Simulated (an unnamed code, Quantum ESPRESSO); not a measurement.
## Mode couplings of Mg (P6_3/mmc) in a second program

Wanted: phonons, linewidths and couplings of Mg (P6_3/mmc) from a second program. The first relaxation steps of the session are not shown, so no cell shown is the starting entry, unless a step says so.

Main program and level: the unnamed code and Quantum ESPRESSO 7.5; DFT PBE, scalar-relativistic, plane waves, PAW, in the first sound run; inputs show where later runs differ.

**1. The cell after earlier relaxation steps**

The structure is hexagonal, space group P6_3/mmc (No. 194). Conventional cell: a = 3.212 Å, b = 3.212 Å, c = 5.141 Å, α = 90.00°, β = 90.00°, γ = 120.00°. Nearest to Mg lie 12 Mg at 3.17 to 3.21 Å.

**2. Relaxing tightly for phonons**

Phonons are second derivatives about the minimum, so the remaining forces must be small: the thresholds are tightened. Earlier relaxation steps are not shown.

Input file input.yaml:

```yaml
crystal:
  lattice:
    - [3.211513939, 0.0, 0.0]
    - [-1.6057569695, 2.7812526558, 0.0]
    - [0.0, 0.0, 5.1410804249]
  atoms:
    - { symbol: Mg, position: [0.3333333333, 0.6666666667, 0.25] }
    - { symbol: Mg, position: [0.6666666667, 0.3333333333, 0.75] }
kpoints:
  mp_grid: { grid: [12, 12, 6] }
hamiltonian:
  xc: pbe
scf:
  occupations: { method: methfessel_paxton, width: 0.2 }
output:
  forces: true
  stress: true
  eigenvalues: true
relax:
  adjacent_minimum: "off"
  f_tol: 0.001
  max_steps: 60
  cell: { stress_tol: 0.01 }
```

Launch:

```
$ dft run input.yaml --threads 4 --pin off --max-ram 8192MiB --backend cpu --events-out ev --progress --plain --runs-dir out
```

Numbers of over 12 decimals in the logs are rounded to 6 here.

The log of the run:

```text
[the first part of the log is left out]
  E_hartree    = 1157.415348
  E_xc         = -56.823402
  E_vxc        = -73.303199  (∫ρ·V_xc dr)
  E_paw        = -585.047323  (= ΣΔE_a)
  E_vpaw       = -56.545495  (= ΣTr[D̂ρ^β])
  E_aug_tail   = -0.000007  (compensation charges beyond the density's cutoff)
  E_ewald      = -1463.258299
  E_smearing   = -0.002164  (= −TS)
  E_closure    = -0.000000  (closes the sum)
  Σ components = -3847.609066   (vs F -3847.609066, Δ=0.00e0)
--- Forces (eV/Å), atoms counted from 1 ---
  atom   1  Mg    -0.00000000     0.00000000     0.00000000
  atom   2  Mg     0.00000000    -0.00000000    -0.00000000
  max |Σ_I F_I| component: 0.00e0 eV/Å
--- Stress (GPa, compression-positive) ---
       -0.001408      -0.000000       0.000000
       -0.000000      -0.001408       0.000000
        0.000000       0.000000      -0.004779
  P = ⅓ Tr σ = -0.0025 GPa (-0.025 kbar)
--- Band table (eV; the first three rows and the last of 76) ---
  k-point 0: bands = ["-70.3476", "-70.3445", "-37.1190", "-37.0896", "-37.0896", "-37.0856", "-37.0844", "-37.0844", "-1.2801", "4.0299", "4.5110", "16.4666", "16.4666", "16.5624"]
  k-point 1: bands = ["-70.3474", "-70.3447", "-37.1168", "-37.0892", "-37.0892", "-37.0878", "-37.0847", "-37.0847", "-1.1217", "2.5915", "6.2216", "16.1565", "16.5910", "16.5910"]
  k-point 2: bands = ["-70.3469", "-70.3453", "-37.1107", "-37.0940", "-37.0883", "-37.0883", "-37.0857", "-37.0857", "-0.6482", "1.2194", "8.4094", "13.4926", "16.9330", "16.9330"]
  k-point 75: bands = ["-70.3441", "-70.3441", "-37.1109", "-37.1109", "-37.1029", "-37.1029", "-37.0913", "-37.0913", "5.8275", "5.8275", "6.3153", "6.3153", "7.1614", "7.1614"]
--- Relaxed structure (3 steps of the walk, 3 accepted, 1 SCFs on fresh bases) ---
  F+E_penalty+E_count = -3847.60906637 eV   max|allowed force component| = 4.626e-17 eV/Å   (the final SCF, on the basis selected at the relaxed cell)
  cell:  # Å, volume = 45.9124 Å³
    - [3.207831, 0.0, 0.0]
    - [-1.603915, 2.778063, 0.0]
    - [0.0, 0.0, 5.152010]
  atoms:
    - { symbol: Mg, position: [0.333333, 0.666667, 0.25] }
    - { symbol: Mg, position: [0.666667, 0.333333, 0.75] }
```

Wall time 2.1 s (4 threads of Arm Neoverse V2, shared host); peak memory 0.33 GiB; 7.4 s of CPU time.

Relaxation path:

```tsv
step	energy less that of the first step (eV)	largest force component (eV/Å)	pressure (GPa)	volume (Å³)
1	0.0000	0.0000	-0.01	45.92
2	0.0000	0.0000	0.00	45.91
3	0.0000	0.0000	0.00	45.91
4	0.0000	0.0000	0.00	45.91
```

The log counts 1 steps on a newly chosen plane-wave basis, not all of them marked here; energy and pressure can jump at such steps.

```tsv
conventional cell, symmetrised	before	after	change
a (Å)	3.212	3.208	-0.1 %
b (Å)	3.212	3.208	-0.1 %
c (Å)	5.141	5.152	+0.2 %
volume (Å³/atom)	22.96	22.96	-0.0 %
```

Final coordinates:

```
Mg
1.0
     3.20783    0.00000    0.00000
    -1.60392    2.77806    0.00000
     0.00000    0.00000    5.15201
Mg
2
Direct
  0.33333 0.66667 0.25000
  0.66667 0.33333 0.75000
```

This step gave:

- pressure: -0.002532 GPa
- volume per atom: 22.96 Å³
- metallic on mesh: yes
- gap on the k-mesh: 0 eV

The largest force is now zero by symmetry and the largest stress component 0.0048 GPa.

**3. Ground state with pw.x**

ph.x needs a tightly converged ground state on the same k mesh; the cell is that of the step before.

This step: DFT PBE, scalar-relativistic, plane waves, GBRV ultrasoft pseudopotentials (Quantum ESPRESSO 7.5).

Input file pw.in:

```
&control
   calculation = 'scf'
   prefix = 'x'
   outdir = './tmp'
   pseudo_dir = './pseudo'
   tprnfor = .true.
   tstress = .true.
/
&system
   ibrav = 4
   celldm(1) = 6.06192202
   celldm(3) = 1.60607262
   nat = 2
   ntyp = 1
   ecutwfc = 52.0
   ecutrho = 416.0
   occupations = 'smearing'
   smearing = 'fd'
   degauss = 0.00734986
   nbnd = 20
/
&electrons
   conv_thr = 1.0d-11
   mixing_beta = 0.5
/
ATOMIC_SPECIES
 Mg     24.3050  Mg.upf
ATOMIC_POSITIONS crystal
 Mg     0.333333333   0.666666667   0.250000000
 Mg     0.666666667   0.333333333   0.750000000
K_POINTS automatic
 12 12 6 0 0 0
```

Launch:

```
$ OMP_NUM_THREADS=1 mpirun -n 4 pw.x -nk 4 -in pw.in > pw.x.log
```

The log of the run:

```text
Program PWSCF v.7.5

     This program is part of the open-source Quantum ESPRESSO suite
     for quantum simulation of materials; please cite
         "P. Giannozzi et al., J. Phys.:Condens. Matter 21 395502 (2009);
         "P. Giannozzi et al., J. Phys.:Condens. Matter 29 465901 (2017);
         "P. Giannozzi et al., J. Chem. Phys. 152 154105 (2020);
     in publications or presentations arising from this work. More details at

     G-vector sticks info
     --------------------
     sticks:   dense  smooth     PW     G-vecs:    dense   smooth      PW
     Sum        1045     517    163                44367    15669    2683

     Using Slab Decomposition

     bravais-lattice index     =            4
     lattice parameter (alat)  =       6.0619  a.u.
     unit-cell volume          =     309.8324 (a.u.)^3
     number of atoms/cell      =            2
     number of atomic types    =            1
     number of electrons       =        20.00
     number of Kohn-Sham states=           20
     kinetic-energy cutoff     =      52.0000  Ry
     charge density cutoff     =     416.0000  Ry
     scf convergence threshold =      1.0E-11
     mixing beta               =       0.5000
     number of iterations used =            8  plain     mixing
     Exchange-correlation=  SLA  PW   PBX  PBC
                           (   1   4   3   4   0   0   0)

     celldm(1)=   6.061922  celldm(2)=   0.000000  celldm(3)=   1.606073
     celldm(4)=   0.000000  celldm(5)=   0.000000  celldm(6)=   0.000000

     crystal axes: (cart. coord. in units of alat)
               a(1) = (   1.000000   0.000000   0.000000 )
               a(2) = (  -0.500000   0.866025   0.000000 )
               a(3) = (   0.000000   0.000000   1.606073 )

     reciprocal axes: (cart. coord. in units 2 pi/alat)
               b(1) = (  1.000000  0.577350 -0.000000 )
               b(2) = (  0.000000  1.154701  0.000000 )
               b(3) = (  0.000000 -0.000000  0.622637 )

     PseudoPot. # 1 for Mg read from file:
     ./pseudo/Mg.upf
     Pseudo is Ultrasoft, Zval = 10.0
     Using radial grid of  821 points,  7 beta functions with:
                l(1) =   0
                l(2) =   0
                l(3) =   0
                l(4) =   1
                l(5) =   1
                l(6) =   2
                l(7) =   2
     Q(r) pseudized with  8 coefficients,  rinner =    1.200   1.200   1.200
                                                       1.200   1.200

     atomic species   valence    mass     pseudopotential
     Mg               10.00    24.30500     Mg( 1.00)

     24 Sym. Ops., with inversion, found (12 have fractional translation)

   Cartesian axes

     site n.     atom                  positions (alat units)
         1        Mg     tau(   1) = (  -0.0000000   0.5773503   0.4015182  )
         2        Mg     tau(   2) = (   0.5000000   0.2886751   1.2045545  )

     number of k points=    76  Fermi-Dirac smearing, width (Ry)=  0.0073
                       cart. coord. in units 2pi/alat
        k(    1) = (   0.0000000   0.0000000   0.0000000), wk =   0.0023148
        k(    2) = (   0.0000000   0.0000000   0.1037728), wk =   0.0046296
        k(    3) = (   0.0000000   0.0000000   0.2075456), wk =   0.0046296
        k(    4) = (   0.0000000   0.0000000  -0.3113184), wk =   0.0023148
        k(    5) = (   0.0000000   0.0962250   0.0000000), wk =   0.0138889
        k(    6) = (   0.0000000   0.0962250   0.1037728), wk =   0.0277778
        k(    7) = (   0.0000000   0.0962250   0.2075456), wk =   0.0277778
        k(    8) = (   0.0000000   0.0962250  -0.3113184), wk =   0.0138889
        k(    9) = (   0.0000000   0.1924501   0.0000000), wk =   0.0138889
        k(   10) = (   0.0000000   0.1924501   0.1037728), wk =   0.0277778
        k(   11) = (   0.0000000   0.1924501   0.2075456), wk =   0.0277778
        k(   12) = (   0.0000000   0.1924501  -0.3113184), wk =   0.0138889
        k(   13) = (   0.0000000   0.2886751   0.0000000), wk =   0.0138889
        k(   14) = (   0.0000000   0.2886751   0.1037728), wk =   0.0277778
        k(   15) = (   0.0000000   0.2886751   0.2075456), wk =   0.0277778
        k(   16) = (   0.0000000   0.2886751  -0.3113184), wk =   0.0138889
[...]
k(   69) = (   0.2500000   0.5292377   0.0000000), wk =   0.0277778
        k(   70) = (   0.2500000   0.5292377   0.1037728), wk =   0.0555556
        k(   71) = (   0.2500000   0.5292377   0.2075456), wk =   0.0555556
        k(   72) = (   0.2500000   0.5292377  -0.3113184), wk =   0.0277778
        k(   73) = (   0.3333333   0.5773503   0.0000000), wk =   0.0046296
        k(   74) = (   0.3333333   0.5773503   0.1037728), wk =   0.0092593
        k(   75) = (   0.3333333   0.5773503   0.2075456), wk =   0.0092593
        k(   76) = (   0.3333333   0.5773503  -0.3113184), wk =   0.0046296

     Dense  grid:    44367 G-vectors     FFT dimensions: (  40,  40,  64)

     Smooth grid:    15669 G-vectors     FFT dimensions: (  27,  27,  48)

     Initial potential from superposition of free atoms

     starting charge      19.3995, renormalised to      20.0000
     Starting wfcs are   10 randomized atomic wfcs +   10 random wfcs

     Self-consistent Calculation

     iteration #  1     ecut=    52.00 Ry     beta= 0.50
     Davidson diagonalization with overlap
     ethr =  1.00E-02,  avg # of iterations =  6.4

     total energy              =    -250.62402978 Ry
     estimated scf accuracy    <       0.29395617 Ry

     iteration #  2     ecut=    52.00 Ry     beta= 0.50
     Davidson diagonalization with overlap
     ethr =  1.47E-03,  avg # of iterations =  2.0

     total energy              =    -250.64768640 Ry
     estimated scf accuracy    <       0.01988344 Ry

     iteration #  3     ecut=    52.00 Ry     beta= 0.50
     Davidson diagonalization with overlap
     ethr =  9.94E-05,  avg # of iterations =  2.6

     total energy              =    -250.64926406 Ry
     estimated scf accuracy    <       0.00152349 Ry

     iteration #  4     ecut=    52.00 Ry     beta= 0.50
     Davidson diagonalization with overlap
     ethr =  7.62E-06,  avg # of iterations =  3.7

     total energy              =    -250.64935963 Ry
     estimated scf accuracy    <       0.00000149 Ry

     iteration #  5     ecut=    52.00 Ry     beta= 0.50
     Davidson diagonalization with overlap
     ethr =  7.45E-09,  avg # of iterations =  2.2

     total energy              =    -250.64936099 Ry
     estimated scf accuracy    <       0.00000026 Ry

[...]
ethr =  3.97E-13,  avg # of iterations =  2.0

     End of self-consistent calculation

          k = 0.0000 0.0000 0.0000 (  1961 PWs)   bands (ev):

   -70.6024 -70.5993 -37.3901 -37.3614 -37.3614 -37.3567 -37.3562 -37.3562
    -1.5220   3.7878   4.2678  16.2360  16.2360  16.3340  16.3340  17.2822
    18.7114  20.0473  20.2778  20.4061

          k = 0.0000 0.0000 0.1038 (  1943 PWs)   bands (ev):

   -70.6022 -70.5995 -37.3878 -37.3610 -37.3610 -37.3589 -37.3565 -37.3565
    -1.3637   2.3486   5.9796  15.9254  16.3605  16.3605  16.4407  16.4407
    18.8197  18.8773  19.5717  19.5719

          k = 0.0000 0.0000 0.2075 (  1936 PWs)   bands (ev):

   -70.6017 -70.6001 -37.3817 -37.3651 -37.3601 -37.3601 -37.3575 -37.3575
    -0.8905   0.9765   8.1688  13.2575  16.7027  16.7027  16.7350  16.7350
    18.5940  18.5941  18.7772  18.7774

          k = 0.0000 0.0000-0.3113 (  1930 PWs)   bands (ev):

   -70.6009 -70.6009 -37.3734 -37.3734 -37.3588 -37.3588 -37.3588 -37.3588
    -0.1076  -0.1076  10.6088  10.6088  16.9912  16.9912  16.9912  16.9912
    18.1580  18.1580  18.1580  18.1580

          k = 0.0000 0.0962 0.0000 (  1950 PWs)   bands (ev):

   -70.6023 -70.5993 -37.3893 -37.3629 -37.3619 -37.3577 -37.3570 -37.3564
    -1.3859   3.9113   4.3996  13.9720  15.0321  15.8571  17.7258  18.2294
    18.6784  19.5597  19.6665  19.9104

          k = 0.0000 0.0962 0.1038 (  1938 PWs)   bands (ev):

   -70.6021 -70.5995 -37.3872 -37.3625 -37.3615 -37.3600 -37.3573 -37.3568
    -1.2278   2.4785   6.1041  14.0847  15.1613  15.7436  16.4307  17.6697
    17.9340  18.7301  19.3517  20.1208

          k = 0.0000 0.0962 0.2075 (  1937 PWs)   bands (ev):

   -70.6015 -70.6000 -37.3815 -37.3658 -37.3614 -37.3605 -37.3584 -37.3578
    -0.7554   1.1087   8.2870  13.3056  14.5908  15.5472  15.7975  17.0143
    17.3463  18.5256  18.6268  20.0605

          k = 0.0000 0.0962-0.3113 (  1944 PWs)   bands (ev):

   -70.6008 -70.6008 -37.3737 -37.3737 -37.3599 -37.3599 -37.3591 -37.3591
     0.0263   0.0263  10.7149  10.7149  15.1492  15.1492  16.1807  16.1807
    17.7134  17.7134  19.1981  19.1981

          k = 0.0000 0.1925 0.0000 (  1938 PWs)   bands (ev):

[...]
18.6123  18.7606  19.2572  19.9832

          k = 0.0000 0.1925 0.1038 (  1944 PWs)   bands (ev):

[...]
17.2971  18.1759  19.6763  19.7313

          k = 0.0000 0.1925 0.2075 (  1958 PWs)   bands (ev):

[...]
16.2066  17.6107  20.2184  20.8959

          k = 0.0000 0.1925-0.3113 (  1954 PWs)   bands (ev):

[...]
16.7295  16.7295  20.8640  20.8640

          k = 0.0000 0.2887 0.0000 (  1948 PWs)   bands (ev):

[...]
17.7332  18.3379  19.2148  19.4884

          k = 0.0000 0.2887 0.1038 (  1954 PWs)   bands (ev):

[...]
16.5282  17.3104  18.8695  19.8032

          k = 0.0000 0.2887 0.2075 (  1958 PWs)   bands (ev):

[...]
15.4751  16.7351  18.9733  21.7152

          k = 0.0000 0.2887-0.3113 (  1962 PWs)   bands (ev):

[...]
15.8766  15.8766  20.9432  20.9432

          k = 0.0000 0.3849 0.0000 (  1970 PWs)   bands (ev):

[...]
k = 0.0000 0.3849 0.1038 (  1954 PWs)   bands (ev):

[...]
k = 0.0000 0.3849 0.2075 (  1964 PWs)   bands (ev):

[...]
k = 0.0000 0.3849-0.3113 (  1968 PWs)   bands (ev):

[...]
k = 0.0000 0.4811 0.0000 (  1962 PWs)   bands (ev):

[...]
k = 0.0000 0.4811-0.3113 (  1980 PWs)   bands (ev):

[...]
k = 0.0000-0.5774 0.0000 (  1958 PWs)   bands (ev):

[...]
k = 0.0000-0.5774 0.1038 (  1960 PWs)   bands (ev):

[...]
k = 0.0000-0.5774 0.2075 (  1968 PWs)   bands (ev):

[...]
k = 0.0000-0.5774-0.3113 (  1968 PWs)   bands (ev):

[...]
k = 0.0833 0.1443-0.3113 (  1956 PWs)   bands (ev):

[...]
k = 0.0833 0.2406-0.3113 (  1966 PWs)   bands (ev):

[...]
k = 0.0833 0.3368-0.3113 (  1964 PWs)   bands (ev):

[...]
k = 0.0833 0.4330-0.3113 (  1964 PWs)   bands (ev):

[...]
k = 0.0833 0.5292-0.3113 (  1972 PWs)   bands (ev):

[...]
k = 0.1667 0.2887-0.3113 (  1964 PWs)   bands (ev):

[...]
k = 0.1667 0.3849-0.3113 (  1960 PWs)   bands (ev):

[...]
k = 0.1667 0.4811-0.3113 (  1966 PWs)   bands (ev):

[...]
k = 0.1667 0.5774-0.3113 (  1966 PWs)   bands (ev):

[...]
k = 0.2500 0.4330 0.1038 (  1969 PWs)   bands (ev):

[...]
k = 0.2500 0.4330 0.2075 (  1971 PWs)   bands (ev):

[...]
k = 0.2500 0.4330-0.3113 (  1968 PWs)   bands (ev):

[...]
k = 0.2500 0.5292 0.0000 (  1974 PWs)   bands (ev):

[...]
12.6824  20.0292  22.6039  23.6504

          k = 0.2500 0.5292 0.1038 (  1966 PWs)   bands (ev):

[...]
13.9853  19.9603  21.2058  22.5392

          k = 0.2500 0.5292 0.2075 (  1965 PWs)   bands (ev):

[...]
16.0026  18.1364  19.4758  20.8433

          k = 0.2500 0.5292-0.3113 (  1960 PWs)   bands (ev):

[...]
16.8948  16.8948  18.5393  18.5393

          k = 0.3333 0.5774 0.0000 (  1965 PWs)   bands (ev):

   -70.5989 -70.5989 -37.3796 -37.3747 -37.3747 -37.3702 -37.3702 -37.3697
     4.7625   4.7714   4.7714   9.5454   9.5454   9.8067  10.2717  11.4183
    11.4183  22.2466  22.6648  22.6648

          k = 0.3333 0.5774 0.1038 (  1953 PWs)   bands (ev):

   -70.5989 -70.5989 -37.3789 -37.3778 -37.3778 -37.3703 -37.3672 -37.3672
     4.9057   4.9057   4.9081   8.4078   8.6514   8.6514  11.9674  12.5898
    12.5898  21.8865  21.8865  21.9316

          k = 0.3333 0.5774 0.2075 (  1956 PWs)   bands (ev):

   -70.5989 -70.5989 -37.3811 -37.3811 -37.3771 -37.3721 -37.3639 -37.3639
     5.2734   5.2734   5.3451   7.0958   7.5054   7.5054  14.1676  14.5884
    14.5884  19.4028  19.5238  19.5238

          k = 0.3333 0.5774-0.3113 (  1956 PWs)   bands (ev):

   -70.5989 -70.5989 -37.3823 -37.3823 -37.3746 -37.3746 -37.3626 -37.3626
     5.5856   5.5856   6.0741   6.0741   6.9191   6.9191  16.4638  16.4638
    16.6594  16.6594  17.4596  17.4596

     the Fermi energy is     5.3786 ev

!    total energy              =    -250.64936105 Ry
     estimated scf accuracy    <          2.7E-13 Ry
     smearing contrib. (-TS)   =      -0.00194073 Ry
     internal energy E=F+TS    =    -250.64742033 Ry

     The total energy is F=E-TS. E is the sum of the following terms:
     one-electron contribution =    -209.62945507 Ry
     hartree contribution      =     100.28835440 Ry
     xc contribution           =     -33.75881822 Ry
     ewald contribution        =    -107.54750143 Ry

     convergence has been achieved in   9 iterations

     Forces acting on atoms (cartesian axes, Ry/au):

     atom    1 type  1   force =     0.00000000    0.00000000    0.00000000
     atom    2 type  1   force =    -0.00000000   -0.00000000    0.00000000

     Total force =     0.000000     Total SCF correction =     0.000000

     Computing stress (Cartesian axis) and pressure

          total   stress  (Ry/bohr**3)                   (kbar)     P=       -0.42
  -0.00000505   0.00000000   0.00000000           -0.74        0.00        0.00
   0.00000000  -0.00000505   0.00000000            0.00       -0.74        0.00
   0.00000000   0.00000000   0.00000163            0.00        0.00        0.24

     Writing all to output data dir ./tmp/x.save/ :
     XML data file, charge density, pseudopotentials, collected wavefunctions

   JOB DONE.
```

Hardware: 4 MPI ranks.

This step gave:

```
pressure : -0.04133 GPa
```

With these potentials, mesh and smearing the cell is at -0.041 GPa.

(Part 1 of 5 ends here.)

[Logs are printed without paths, hosts, clocks, repeated set-up lines and the standing remarks that a program may print on its own settings, such as how far it seeks lower states.]

[Hosts, paths, dates, database ids (printed as entryN), source tags and the programs' standing remarks are cut or masked in the printed files.]
